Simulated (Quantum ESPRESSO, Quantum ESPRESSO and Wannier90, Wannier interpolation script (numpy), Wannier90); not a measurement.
# 2H MoBrI monolayer: anisotropy of the anomalous Hall effect

The moments of 2H MoBrI monolayer are set along different axes. Does the Hall vector follow them, and does its size change?

Method: PBE, plane waves, spinors with spin–orbit coupling; Wannier interpolation, in Quantum ESPRESSO and Wannier90.

## (1) Starting point

The cell holds 3 atoms: 1 Mo, 1 Br and 1 I. Cell: a = 3.612 Å, b = 3.612 Å, c = 16.670 Å, α = 90.0°, β = 90.0°, γ = 120.0°. own sheet built from covalent radii, 13 A of vacuum; start for a relaxation. Vacuum lies along c.

 

## (2) Coarse relaxation

The built sheet is only a guess, so atoms and in-plane cell are relaxed first, cheaply: no spin–orbit coupling and a coarse mesh. The height of the cell is held.

relax.in reads:

```
&control
  calculation = 'vc-relax', prefix = 'w', outdir = './tmp', pseudo_dir = './pseudo', forc_conv_thr = 2e-03, etot_conv_thr = 1e-5, nstep = 45
/
&system
  ibrav = 0, nat = 3, ntyp = 3
  ecutwfc = 72
  occupations = 'smearing', smearing = 'fd', degauss = 0.003675
  nspin = 2
  starting_magnetization(1) = 0.214
/
&electrons
  conv_thr = 1e-09, mixing_beta = 0.4, electron_maxstep = 100
/
&ions
/
&cell
  cell_dofree = '2Dxy', press_conv_thr = 2.0
/
CELL_PARAMETERS angstrom
 3.6117900000 0.0000000000 0.0000000000
 -1.8058950000 3.1279020000 0.0000000000
 0.0000000000 0.0000000000 16.6700000000
ATOMIC_SPECIES
 Mo 1.0 Mo.upf
 Br 1.0 Br.upf
 I 1.0 I.upf
ATOMIC_POSITIONS crystal
 Mo 0.0000000000 0.0000000000 0.5056438300
 Br 0.3333333300 0.6666666700 0.6071274400
 I 0.3333333300 0.6666666700 0.3872287300
K_POINTS automatic
 5 5 1 0 0 0
```

Run with:

```console
$ OMP_NUM_THREADS=1 mpirun -n 4 pw.x -nk 4 -in relax.in > relax.out
```

Log:

```text
[excerpt: banner, timings and solver notes left out]
Program PWSCF v.7.5 starts
     bravais-lattice index     =            0
     lattice parameter (alat)  =       6.8253  a.u.
     unit-cell volume          =    1270.8896 (a.u.)^3
     number of atoms/cell      =            3
     number of atomic types    =            3
     number of electrons       =        28.00
     number of Kohn-Sham states=           18
[...]
Called by *egterg:
     Called by h_psi:
                                        0.00s GPU  (    1972 calls)
     General routines
     Parallel routines
=------------------------------------------------------------------------------=
   JOB DONE.
=------------------------------------------------------------------------------=
=------------------------------------------------------------------------------=
   JOB DONE.
=------------------------------------------------------------------------------=
[key lines of the parts left out:]
!    total energy              =    -197.83817024 Ry
total magnetization       =     2.00 Bohr mag/cell
the Fermi energy is     1.6864 ev
convergence has been achieved in  16 iterations
```

Elapsed: 4.4 min, on 4 MPI ranks of Arm Neoverse V1, shared host.

Over 12 geometries the lattice constant goes from 3.612 to 3.677 Å and the thickness between the outer atoms from 3.67 to 3.52 Å; the total force ends at 0.024 eV/Å.

## (3) Relaxation

A finer mesh and a tighter force limit carry the relaxation on; a new start also renews the basis for the changed cell.

relax.in reads:

```
&control
  calculation = 'vc-relax', prefix = 'w', outdir = './tmp', pseudo_dir = './pseudo', forc_conv_thr = 4e-04, etot_conv_thr = 1e-5, nstep = 45
/
&system
  ibrav = 0, nat = 3, ntyp = 3
  ecutwfc = 72
  occupations = 'smearing', smearing = 'fd', degauss = 0.003675
  nspin = 2
  starting_magnetization(1) = 0.214
/
&electrons
  conv_thr = 1e-09, mixing_beta = 0.4, electron_maxstep = 100
/
&ions
/
&cell
  cell_dofree = '2Dxy', press_conv_thr = 0.5
/
CELL_PARAMETERS angstrom
 3.6773067574 0.0000000000 0.0000000000
 -1.8386533787 3.1846410694 0.0000000000
 0.0000000000 0.0000000000 16.6700000000
ATOMIC_SPECIES
 Mo 1.0 Mo.upf
 Br 1.0 Br.upf
 I 1.0 I.upf
ATOMIC_POSITIONS crystal
 Mo 0.0000000000 0.0000000000 0.5011717914
 Br 0.3333333333 0.6666666667 0.6048933422
 I 0.3333333333 0.6666666667 0.3939348663
K_POINTS automatic
 7 7 1 0 0 0
```

Log:

```text
[excerpt: banner, timings and solver notes left out]
[banner, memory and clock lines left out]
     bravais-lattice index     =            0
     lattice parameter (alat)  =       6.9491  a.u.
     unit-cell volume          =    1317.4148 (a.u.)^3
     number of atoms/cell      =            3
     number of atomic types    =            3
     number of electrons       =        28.00
[...]
0.00000068  -0.00000000   0.00000000            0.10       -0.00        0.00
   0.00000000   0.00000068   0.00000000            0.00        0.10        0.00
  -0.00000000  -0.00000000  -0.00000396           -0.00       -0.00       -0.58
     XML data file, charge density, pseudopotentials, collected wavefunctions
                                        0.00s GPU  (    1164 calls)
                                        0.00s GPU  (    1164 calls)
[key lines of the parts left out:]
!    total energy              =    -197.83791274 Ry
total magnetization       =     2.00 Bohr mag/cell
the Fermi energy is     1.7043 ev
convergence has been achieved in  16 iterations
```

The job ended after 2.4 min (4 MPI ranks).

Over 5 geometries the lattice constant goes from 3.677 to 3.679 Å and the thickness between the outer atoms from 3.52 to 3.52 Å; the total force ends at 0.0079 eV/Å.

## (4) The state with spin–orbit coupling, Quantum ESPRESSO

Without spin–orbit coupling the anomalous Hall conductivity of a collinear magnet vanishes, so the run uses two-component states. It also sets the energy scale for the windows of the Wannier step. With the coupling on, the direction of the moments lowers the symmetry and decides which components may be finite.

Starting order: parallel moments, majority spin along (0.00, 0.00, 1.00).

scf.in reads:

```
&control
  calculation = 'scf', prefix = 'w', outdir = './tmp', pseudo_dir = './pseudo'
/
&system
  ibrav = 0, nat = 3, ntyp = 3
  ecutwfc = 68
  occupations = 'smearing', smearing = 'fd', degauss = 0.003675
  nbnd = 39
  noncolin = .true., lspinorb = .true.
  starting_magnetization(1) = 0.214, angle1(1) = 0.0000, angle2(1) = 0.0000
/
&electrons
  conv_thr = 1e-09, mixing_beta = 0.4, mixing_mode = 'plain', electron_maxstep = 100
/
CELL_PARAMETERS angstrom
 3.67882828 0.00000000 0.00000000
 -1.83941414 3.18595874 0.00000000
 0.00000000 0.00000000 16.67000000
ATOMIC_SPECIES
 Mo 1.0 Mo.upf
 Br 1.0 Br.upf
 I 1.0 I.upf
ATOMIC_POSITIONS crystal
 Mo 0.00000000 0.00000000 0.50133670
 Br 0.33333333 0.66666667 0.60476283
 I 0.33333333 0.66666667 0.39390047
K_POINTS automatic
 7 7 1 0 0 0
```

Run with:

```console
$ OMP_NUM_THREADS=1 mpirun -n 4 pw.x -nk 4 -in scf.in > scf.out
```

Log:

```text
[excerpt: banner, timings and solver notes left out]
[banner, memory and clock lines left out]
     bravais-lattice index     =            0
     lattice parameter (alat)  =       6.9520  a.u.
     unit-cell volume          =    1318.5053 (a.u.)^3
     number of atoms/cell      =            3
     number of atomic types    =            3
     number of electrons       =        28.00
[...]
xc contribution           =     -38.97071637 Ry
     ewald contribution        =     182.96627907 Ry
     total magnetization       =    -0.00     0.00     1.99 Bohr mag/cell
     absolute magnetization    =     2.03 Bohr mag/cell
     convergence has been achieved in  14 iterations
     XML data file, charge density, pseudopotentials, collected wavefunctions
                                        0.00s GPU  (     231 calls)
                                        0.00s GPU  (     231 calls)
[key lines of the parts left out:]
!    total energy              =    -197.84861789 Ry
the Fermi energy is     1.7050 ev
```

Wall time 100 s (4 MPI ranks).

This step gave:

```yaml
fermi_energy: 1.705 eV
magnetization: 0, 0, 1.99 μB
absolute_magnetization: 2.03 μB
```

The run ends ferromagnetic, in the typed pattern.

## (5) Non-self-consistent run

This interface needs every point of a uniform mesh, without symmetry, and many empty states for the outer window.

nscf.in reads:

```
&control
  calculation = 'nscf', prefix = 'w', outdir = './tmp', pseudo_dir = './pseudo', verbosity = 'low'
/
&system
  ibrav = 0, nat = 3, ntyp = 3
  ecutwfc = 68
  occupations = 'smearing', smearing = 'fd', degauss = 0.003675
  nbnd = 102
  noncolin = .true., lspinorb = .true.
  starting_magnetization(1) = 0.214, angle1(1) = 0.0000, angle2(1) = 0.0000
  nosym = .true., noinv = .true.
/
&electrons
  conv_thr = 1e-09, mixing_beta = 0.4, mixing_mode = 'plain', electron_maxstep = 100, diago_full_acc = .true.
/
CELL_PARAMETERS angstrom
 3.67882828 0.00000000 0.00000000
 -1.83941414 3.18595874 0.00000000
 0.00000000 0.00000000 16.67000000
ATOMIC_SPECIES
 Mo 1.0 Mo.upf
 Br 1.0 Br.upf
 I 1.0 I.upf
ATOMIC_POSITIONS crystal
 Mo 0.00000000 0.00000000 0.50133670
 Br 0.33333333 0.66666667 0.60476283
 I 0.33333333 0.66666667 0.39390047
K_POINTS crystal
16
 0.0000000000 0.0000000000 0.0000000000 0.06250000
 0.0000000000 0.2500000000 0.0000000000 0.06250000
 0.0000000000 0.5000000000 0.0000000000 0.06250000
 ... (the rest of the uniform mesh)
```

Run with:

```console
$ OMP_NUM_THREADS=1 mpirun -n 4 pw.x -nk 4 -in nscf.in > nscf.out
```

Log:

```text
[excerpt: banner, timings and solver notes left out]
[banner, memory and clock lines left out]
     bravais-lattice index     =            0
     lattice parameter (alat)  =       6.9520  a.u.
     unit-cell volume          =    1318.5053 (a.u.)^3
     number of atoms/cell      =            3
     number of atomic types    =            3
     number of electrons       =        28.00
     number of Kohn-Sham states=          102
     kinetic-energy cutoff     =      68.0000  Ry
     charge density cutoff     =     272.0000  Ry
[...]
12.4938  12.5989  12.6523  12.7716  12.9325  13.0747  13.1983  13.3296
    13.6426  13.8562  14.6118  14.7006  15.5841  15.7299  15.7790  15.8786
    16.0498  16.1755  16.2543  16.2871  16.4123  16.5962  16.8517  16.9962
    17.2733  17.5126  17.8325  17.9881  18.1080  18.2414  18.5594  18.6504
    18.7643  18.9216  19.0415  19.2164  19.8418  19.9764
     the Fermi energy is     1.7241 ev
     (compare with:     1.7050 eV, computed in scf)
     XML data file, pseudopotentials, collected wavefunctions
                                        0.00s GPU  (     319 calls)
                                        0.00s GPU  (     319 calls)
```

It took 5.1 min on 4 MPI ranks; 20 min of CPU time.

## (6) Overlaps, projections and spin matrices

Overlaps between neighbouring points give spreads and the position operator; the spin matrices serve the spin current.

pw2wan.in reads:

```
&inputpp
  outdir = './tmp', prefix = 'w', seedname = 'w'
  write_mmn = .true., write_amn = .true., write_spn = .true., spn_formatted = .true.
/
```

Run with:

```console
$ OMP_NUM_THREADS=1 mpirun -n 4 pw2wannier90.x -in pw2wan.in > pw2wannier90.out
```

Log:

```text
[excerpt: banner, timings and solver notes left out]
[banner, memory and clock lines left out]
     Reading nscf_save data
     ./tmp/w.save/
     IMPORTANT: XC functional enforced from input :
     Exchange-correlation= PBE
                           (   1   4   3   4   0   0   0)
     Any further DFT definition will be discarded
     Please, verify this is what you really want
     Reading collected, re-writing distributed wavefunctions
      Spin CASE ( non-collinear )
  Wannier mode is: standalone
  -----------------
  *** Reading nnkp
  -----------------
[...]
0.000000    0.000000    2.271739  2  1  1    1.000000
[... cut ...]
  *** Compute  A projections
  Number of local k points =       16
  AMN calculated
  ---------------
  *** Compute  M
  ---------------
  Number of local k points =       16
  MMN calculated
  ------------------
  *** Compute  Spin
  ------------------
  Number of local k points =       16
  SPIN calculated
  *** Orbital terms are not computed
  *** SHC terms are not computed
  ----------------
  *** Write bands
  ----------------
  *** Plot info is not printed
  *** Parity info is not printed
  ------------
  *** Stop pp
  ------------
     Internal routines:
     Internal routines:
```

Run time: 39 s. Hardware: 4 MPI ranks; 2.6 min of CPU time.

## (7) Wannier90

The subspace is chosen for smoothness across the zone with the frozen states kept; with no localisation steps the functions are the projections of the trial orbitals on that subspace.

w.win reads:

```
num_wann = 28
num_bands = 94
exclude_bands = 1-8
dis_win_max = 19.05
dis_froz_max = 4.62
dis_num_iter = 100
dis_conv_tol = 1e-7
dis_mix_ratio = 0.8
num_iter = 0
conv_tol = 1e-6
conv_window = 4
num_print_cycles = 50
guiding_centres = true
spinors = true
spn_formatted = true
write_u_matrices = true
begin projections
f=0.000000,0.000000,0.501337:s;d
f=0.333333,0.666667,0.604763:s;p
f=0.333333,0.666667,0.393900:s;p
end projections
begin unit_cell_cart
ang
 3.67882828 0.00000000 0.00000000
 -1.83941414 3.18595874 0.00000000
 0.00000000 0.00000000 16.67000000
end unit_cell_cart
begin atoms_frac
Mo 0.00000000 0.00000000 0.50133670
Br 0.33333333 0.66666667 0.60476283
I 0.33333333 0.66666667 0.39390047
end atoms_frac
mp_grid = 4 4 1
begin kpoints
 0.0000000000 0.0000000000 0.0000000000
 0.0000000000 0.2500000000 0.0000000000
 0.0000000000 0.5000000000 0.0000000000
 ... (the rest of the uniform mesh)
end kpoints
```

Run with:

```console
$ OMP_NUM_THREADS=1 mpirun -n 4 wannier90.x w > wannier90.out
```

Log:

```text
[excerpt: banners, tables of k-points and intermediate centres left out]
                                    SYSTEM
                                    ------
                              Lattice Vectors (Ang)
                    a_1     3.678828   0.000000   0.000000
                    a_2    -1.839414   3.185959   0.000000
                    a_3     0.000000   0.000000  16.670000
                   Unit Cell Volume:     195.38232  (Ang^3)
                        Reciprocal-Space Vectors (Ang^-1)
                    b_1     1.707931   0.986074  -0.000000
[...]
 All done: wannier90 exiting
```

Wannier90's subspace iteration was stopped at its cap, which is common practice; the check of the interpolation is the first test of the model.

This step gave:

```
gauge-invariant spread : 37.06 Å²
diagonal spread        : 0.3382 Å²
off-diagonal spread    : 12.95 Å²
total spread           : 50.35 Å²
```

Interpolated by postw90 (geninterp) along a path through the zone, the model misses the run's bands near the Fermi energy by 27 meV r.m.s. (96 meV at most).

## (8) Interpolation on dense meshes

Now the model is summed over the zone. Several meshes show the convergence; the finer ones use the symmetry of the state to skip equivalent points.

A script takes Wannier90's subspace and gauge as they are, with no iterations of its own, and reads the exact spin matrices. Pairs of states closer than 0.02 eV are damped in the spin and orbital sums (the key broadening serves the optics alone). Meshes are rounded to multiples of the Wannier mesh, and the results are averaged over the point group, which imposes its zeros and equalities. The cell holds 16.7 Å along the normal, vacuum included. Logs give S/cm of that cell; tables and results give the sheet's conductance, and components with a current or field along the normal have no meaning. The axis is that of the majority spin, which the programs print as a positive magnetization.

berry.in reads:

```
seed = w
model = wannier90
reduce_mesh = true
fermi_energy = 1.70503
temperature = 100
threads = 4
electrons = 20
moments = 0.000 -0.000 1.541  -0.000 0.000 0.073  0.000 -0.000 0.006
meshes = 52 52 1  108 108 1  164 164 1
outer_window = -15.36 19.05
frozen_window = -15.36 4.62
broadening = 0.1
plane = -0.5 -0.5 -0.0  1 0 0  0 1 0
plane_points = 61
node_window = 0.2
node_mesh = 14
filled_bands = 20
```

Run with:

```console
$ python berry.py berry.in
```

Log:

```text
Wannier interpolation of Berry-phase quantities

 bands 94, functions 28, k-points 16 (4 4 1), neighbours 8
 states in the outer window: 81 to 93; frozen: 26 to 28
 subspace: Omega_I = 37.0558 A^2 [...]; least singular value of the projections 2.05e-01; [...]; share on the trial orbitals 0.9259
 total spread 50.3484 A^2
   n      centre (A)                     spread (A^2)
   1    0.0000    0.0000    7.5617     4.2648
   2   -0.0001    0.0000    7.3246     3.4291
   3    0.0000    0.0000    8.3124     1.4508
   4    0.0000    0.0000    8.3268     1.6924
   5    0.0000    0.0034    8.3272     1.4333
   6    0.0000   -0.0022    8.3135     1.6334
[...]
sums are averaged over 6 operations of the point group (3 with time reversal)
 Fermi level of the model for 20 electrons at 100 K: 1.7024 eV (-3 meV from the typed one)
 model ready after 1 s

 anomalous Hall conductivity at the Fermi level (S/cm)
   mesh            T = 0: yz          zx          xy    |  T: yz          zx          xy       seconds   points summed
   52   52    1          0.0         0.0      -148.9  |         0.0         0.0      -146.7       1.1      2704
  108  108    1          0.0         0.0      -150.5  |         0.0         0.0      -146.7       0.9      2176
  164  164    1          0.0         0.0      -149.7  |         0.0         0.0      -146.5       1.9      4816
 mesh 52 52 1: spin Hall z:xy x:yz y:zx      67.9      -1.5      -6.1; orbital     242.7    -138.3     384.6; Nernst   0.000   0.000   0.309
 mesh 108 108 1: spin Hall z:xy x:yz y:zx      67.9      -1.5      -6.0; orbital     243.1    -138.3     384.6; Nernst   0.000   0.000   0.309
 mesh 164 164 1: spin Hall z:xy x:yz y:zx      67.8      -1.5      -6.1; orbital     242.9    -138.5     384.4; Nernst   0.000   0.000   0.310
 largest part removed by the averaging on the shifted mesh 52 52 1 (noise of model and mesh): ahc 0, shc 0, ohc 1

 at the Fermi level, T = 100 K: states below 20.000, density of states 2.983 /eV a cell
 anomalous Nernst conductivity yz zx xy (A/(m K)):     0.000     0.000     0.310
 plasma energies xx yy zz (eV):    1.209    1.209    0.000
 spin moment of the model (muB):    0.000    0.000    1.994
 orbital moment about the atoms (muB):   0.0000   0.0000  -0.0675
 spin Hall conductivity ((hbar/e) S/cm); rows current, columns field
   x         5.4        0.0        0.0
             0.0       -5.4       -1.5
             0.0        6.1        0.0
   y         0.0       -5.4        1.5
            -5.4        0.0        0.0
            -6.1        0.0        0.0
   z         0.0       67.8        0.0
           -67.8        0.0        0.0
             0.0        0.0        0.0
 orbital (atom-centred) Hall conductivity ((hbar/e) S/cm); rows current, columns field
   x       174.7        0.0        0.0
             0.0     -174.7     -138.5
             0.0     -384.4        0.0
   y         0.0     -174.7      138.5
          -174.7        0.0        0.0
           384.4        0.0        0.0
   z         0.0      242.9        0.0
          -242.9        0.0        0.0
             0.0        0.0        0.0
 Berry curvature dipole D_ab:   0.0000  -0.0048   0.0000   0.0048   0.0000   0.0000   0.0000   0.0000   0.0000

[...]
curvature map on 61 x 61 points: largest |Omega| x y z (A^2)        4.1        3.8       37.4

 touching points of neighbouring bands within 0.2 eV: 0 found (0 s; the search isn't exhaustive)
    k (fractional)              lower band  E-EF (eV)  Chern number

 hybrid Wannier centres of the lowest 20 bands of the model
   normal  place   least direct gap (eV)   Chern number
   b3      0.0          0.040                  0

 done after 7 s
```

Run time: 7.8 s. Hardware: 4 threads; peak memory 0.14 GiB.

The model follows the run's bands within 1.5 eV of the Fermi energy to 27 meV r.m.s. and 96 meV at worst, inside the 50 and 400 meV that were set as limits.

On the meshes from coarse to fine the Hall conductance at 100 K reads -0.631, -0.631 and -0.630 e²/h. The last step changes it by under 1 %, so at the Fermi energy the sum has settled for this model.

On the meshes from coarse to fine the spin Hall component z:xy at 100 K reads 0.292, 0.292 and 0.292 (hbar/e) e²/h. The last step changes it by under 1 %, so at the Fermi energy the sum has settled for this model.

The lowest 20 bands of the model come within 40 meV of the next, too close against the model's miss for its index to be trusted.

T = 100 K, mesh [164, 164, 1]. The anomalous Hall conductivity, xy by shift of the Fermi energy, zero at the neutral filling:

```tsv
shift of the Fermi energy (eV)	anomalous Hall conductivity, xy (e²/h)
-1.50	0.192
-1.35	0.052
-1.20	-0.02
-1.05	-0.107
-0.95	-0.083
-0.80	-0.073
-0.65	-0.03
-0.50	-0.056
-0.35	-1.97
-0.20	-0.996
-0.05	-0.247
0.00	-0.63
0.05	-0.775
0.20	-0.897
0.35	-0.854
0.50	0.056
0.65	0.364
0.80	1.08
0.95	1.91
1.05	1.52
1.20	1.73
1.35	0.373
1.50	0.807
```

T = 100 K, mesh [164, 164, 1]. Spin Hall conductivity, z:xy against shift of the Fermi energy, zero at the neutral filling:

```tsv
shift of the Fermi energy (eV)	spin Hall conductivity, z:xy ((hbar/e) e²/h)
-1.50	-0.087
-1.35	-0.018
-1.20	-0.002
-1.05	-0.043
-0.95	-0.03
-0.80	-0.024
-0.65	-0.061
-0.50	-0.079
-0.35	0.75
-0.20	0.416
-0.05	0.102
0.00	0.292
0.05	0.363
0.20	0.419
0.35	0.406
0.50	0.34
0.65	0.554
0.80	0.766
0.95	0.149
1.05	0.564
1.20	0.788
1.35	0.163
1.50	0.373
```

(Part 1 of 2 ends here.)

[Logs and program files are shortened in this print: banners, set-up blocks, solver, clock and traceback lines can be left out without a mark of their own.]

[Logs are printed without paths, hosts, clocks, repeated set-up lines and the standing remarks that a program may print on its own settings, such as how far it seeks lower states.]

[Hosts, paths, dates, database ids (printed as entryN), source tags and the programs' standing remarks are cut or masked in the printed files.]

[Where a cell is said to come from a database of computed structures, the database is the Materials Project.]

[Lattice constants of own cells that a recipe calls measured were typed without a cited source.]
